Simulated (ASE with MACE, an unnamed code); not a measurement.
# Surface chemistry of trimethylgallium on hydroxylated HfO2(111)

Which steps of the reaction of trimethylgallium with hydroxylated HfO2(111) release energy, and how far does that hang on the level of theory?

Calculated with the unnamed code: Kohn-Sham DFT, PBE+D3(BJ), PAW (set soft_2), plane waves; cutoff 420 eV, fermi-dirac smearing of 0.025 eV (for the slabs). Every cell is relaxed with this functional, then solved at fixed geometry with r2SCAN+D4, PBE+D3(BJ) on a denser mesh, PBE and RPBE+D3(BJ). Cutoffs: 420 eV for PBE+D3(BJ), PBE and RPBE+D3(BJ); 500 eV for r2SCAN+D4.

**The cells**

The cell holds 63 atoms: 18 Hf, 39 O and 6 H. Its edges and angles: a = 10.776 Å, b = 10.776 Å, c = 22.312 Å, α = 90.0°, β = 90.0°, γ = 120.0°. It derives from HfO2 (hydroxylated HfO2(111)). The starting structure: Fluorite-type HfO2(111), 3 x 3 cells, two O-Hf-O trilayers, three waters split on the upper face (lattice constants typed as starting values near PBE's), about 15 Å of vacuum, lower atoms held. Vacuum lies along c. 27 atoms are held.

- Trimethylgallium on hydroxylated HfO2(111): one whole molecule of trimethylgallium lowered over an O-H group, eased by MACE.
- Trimethylgallium after losing CH4 on hydroxylated HfO2(111): the H of one O-H group replaced by the Ga fragment of trimethylgallium less one ligand, eased by MACE.
- Trimethylgallium fragment with one ligand changed to OH on hydroxylated HfO2(111): the bound fragment with one more ligand replaced by OH, eased by MACE.

Molecules sit alone in boxes of 12 to 16 Å, at Γ at every level, with a smearing of 0.01 eV.

The input of the single point on the relaxed bare surface:

```yaml
crystal:
  lattice:
    - [10.77631, 0.0, 0.0]
    - [-5.38815, 9.33256, 0.0]
    - [0.0, 0.0, 22.31226]
  atoms:
    - { symbol: Hf, position: [0.99101, 0.00266, 0.07846] }
    - { symbol: O, position: [0.00864, 0.01297, 0.17073] }
    - { symbol: Hf, position: [0.2364, 0.12802, 0.20296] }
    - { symbol: O, position: [0.23657, 0.1102, 0.10504] }
    [... 57 atom lines left out ...]
    - { symbol: H, position: [0.55071, 0.86426, 0.32835] }
    - { symbol: H, position: [0.76207, 0.9227, 0.29262] }
kpoints:
  mp_grid: { grid: [1, 1, 1] }
hamiltonian:
  xc: pbe
  dispersion: d3bj
scf:
  occupations: { method: fermi_dirac, width: 0.025 }
output:
  forces: true
  populations: true
  dos:
    method: { smearing: { sigma: 0.08 } }
    de: 0.1
    projected:
      site_lists:
        H: [H]
        Hf: [Hf]
        O: [O]
        slab: [... 63 sites ...]
  eigenvalues: true
  write_density: true
  write_potential: true
  volumetric_format: npy
```

| cell | formula | k-mesh | relaxation steps | gain on relaxing (eV) | free energy, PBE+D3(BJ) (eV) | Kohn-Sham gap (eV) | time of its runs on this page |
| --- | --- | --- | --- | --- | --- | --- | --- |
| hydroxylated HfO2(111) | Hf18H6O39 | 1×1×1 | 8 | 0.09 | -305305.346 | 4.23 | 36 s |
| trimethylgallium on hydroxylated HfO2(111) | Hf18GaH15C3O39 | 1×1×1 | 27 | 0.54 | -309986.451 | 2.85 | 73 s |
| trimethylgallium after losing CH4 on hydroxylated HfO2(111) | Hf18GaH11C2O39 | 1×1×1 | 25 | 0.19 | -309671.081 | 4.00 | 69 s |
| trimethylgallium fragment with one ligand changed to OH on hydroxylated HfO2(111) | Hf18GaH9CO40 | 1×1×1 | 53 | 0.84 | -309955.938 | 3.77 | 1.8 min |
| CH4 | H4C | 1×1×1 | 4 | 0.10 | -315.741 | 8.89 | 22 s |
| H2O | H2O | 1×1×1 | 4 | 0.15 | -599.231 | 6.23 | 21 s |
| trimethylgallium | GaH9C3 | 1×1×1 | 4 | 0.01 | -4680.260 | 4.86 | 22 s |

The gap is that between the highest filled and lowest empty Kohn-Sham level; a dash marks none computed or no clear gap.

**Reaction energies**

Products less reactants, from the free energies above and their like at the other levels, in eV; negative values release energy:

| change | PBE+D3(BJ) | r2SCAN+D4 | PBE+D3(BJ), denser mesh | PBE | RPBE+D3(BJ) |
| --- | --- | --- | --- | --- | --- |
| adsorption of trimethylgallium | -0.85 | -0.85 | -0.85 | -0.30 | -1.05 |
| ligand exchange: surface + trimethylgallium → bound fragment + CH4 | -1.22 | -1.23 | -1.22 | -0.92 | -1.30 |
| co-reactant step: bound fragment + H2O → OH + CH4 | -1.37 | -1.70 | -1.37 | -1.26 | -1.89 |

Worked for the first row at PBE+D3(BJ): (-309986.451) − (-305305.346) − (-4680.260) = -0.845 eV (from unrounded energies).

**What the relaxations did**

Bonds are pairs closer than 1.18 times the sum of covalent radii, pairs of two metal atoms left out; a bond counts as made or broken only if it crosses from under that bound to over 1.3 times, or back. All concern the added atoms.

| cell | bonds to the surface at the end | nearest contact (Å) | made in DFT | broken in DFT | largest move (Å) |
| --- | --- | --- | --- | --- | --- |
| trimethylgallium on hydroxylated HfO2(111) | none | H–H 1.92 | none | none | 2.93 |
| trimethylgallium after losing CH4 on hydroxylated HfO2(111) | 1 Ga–O | Ga–O 1.82 | none | none | 2.79 |
| trimethylgallium fragment with one ligand changed to OH on hydroxylated HfO2(111) | 2 Ga–O and 1 Hf–O | Ga–O 1.85 | 1 Ga–O and 1 Hf–O | none | 4.33 |

**Findings**

Row 1 releases 0.85 eV at PBE+D3(BJ). The molecule stays whole, with no bond to the surface by this rule. At the same geometries the levels give -1.05 (RPBE+D3(BJ)) to -0.30 eV (PBE), the denser mesh leaves it within 0.01 eV and the D3 term supplies -0.54 eV of it. Row 2 releases 1.22 eV at PBE+D3(BJ). At the same geometries the levels give -1.30 (RPBE+D3(BJ)) to -0.92 eV (PBE), the denser mesh leaves it within 0.01 eV and the D3 term supplies -0.30 eV of it. Row 3 releases 1.37 eV at PBE+D3(BJ). At the same geometries the levels give -1.89 (RPBE+D3(BJ)) to -1.26 eV (PBE), the denser mesh leaves it within 0.01 eV and the D3 term supplies -0.10 eV of it. Counted from the adsorbed state, the exchange releases 0.37 eV, with the by-product taken away as gas.

Limits: These are static energies with no barriers, zero-point energy or heat. Where a gas molecule is taken up, its entropy is lost, which at room temperature and above is worth several tenths of an eV to over 1 eV a molecule and isn't counted. All slabs, the starting one too, were first eased by a machine-learned potential, and one starting arrangement a cell was relaxed; others may lie lower. Only one face is changed, and the cells carry no dipole correction. Levels with D3 or D4 differ in the size of their dispersion terms as well as in the functional. Spin–orbit coupling is left out, which matters for the levels of the heavy elements. In some runs the program notes that the exchange-correlation potential is rough where the density is thin.

Measured cost of this study's runs, whether or not they are used above, on shared hosts:

| program | run | level | atoms | k-mesh | cutoff | hardware | runs | wall time |
| --- | --- | --- | --- | --- | --- | --- | --- | --- |
| unnamed code | SCF | PBE+D3(BJ) | 3 to 76 | 1×1×1 to 2×2×1 | 420 eV | 1 × NVIDIA H100 80GB HBM3 with 6 threads of AMD EPYC 7R13 (Zen 3) | 8 | 2.3 to 6.6 s each |
| unnamed code | relaxation of atoms | PBE+D3(BJ) | 3 to 76 | 1×1×1 | 420 eV | 1 × NVIDIA H100 80GB HBM3 with 6 threads of AMD EPYC 7R13 (Zen 3) | 7 | 3.9 to 87 s each |
| unnamed code | SCF and DOS | PBE+D3(BJ) | 3 to 76 | 1×1×1 | 420 eV | 1 × NVIDIA H100 80GB HBM3 with 6 threads of AMD EPYC 7R13 (Zen 3) | 7 | 2.9 to 7.1 s each |
| unnamed code | SCF | r2SCAN+D4 | 3 to 76 | 1×1×1 | 500 eV | 1 × NVIDIA H100 80GB HBM3 with 6 threads of AMD EPYC 7R13 (Zen 3) | 7 | 4.4 to 6.6 s each |
| unnamed code | SCF | PBE | 3 to 76 | 1×1×1 | 420 eV | 1 × NVIDIA H100 80GB HBM3 with 6 threads of AMD EPYC 7R13 (Zen 3) | 7 | 2.6 to 5 s each |
| unnamed code | SCF | RPBE+D3(BJ) | 3 to 76 | 1×1×1 | 420 eV | 1 × NVIDIA H100 80GB HBM3 with 6 threads of AMD EPYC 7R13 (Zen 3) | 7 | 2.2 to 4.8 s each |

[Logs are printed without paths, hosts, clocks, repeated set-up lines and the standing remarks that a program may print on its own settings, such as how far it seeks lower states.]

[Hosts, paths, dates, database ids (printed as entryN), source tags and the programs' standing remarks are cut or masked in the printed files.]
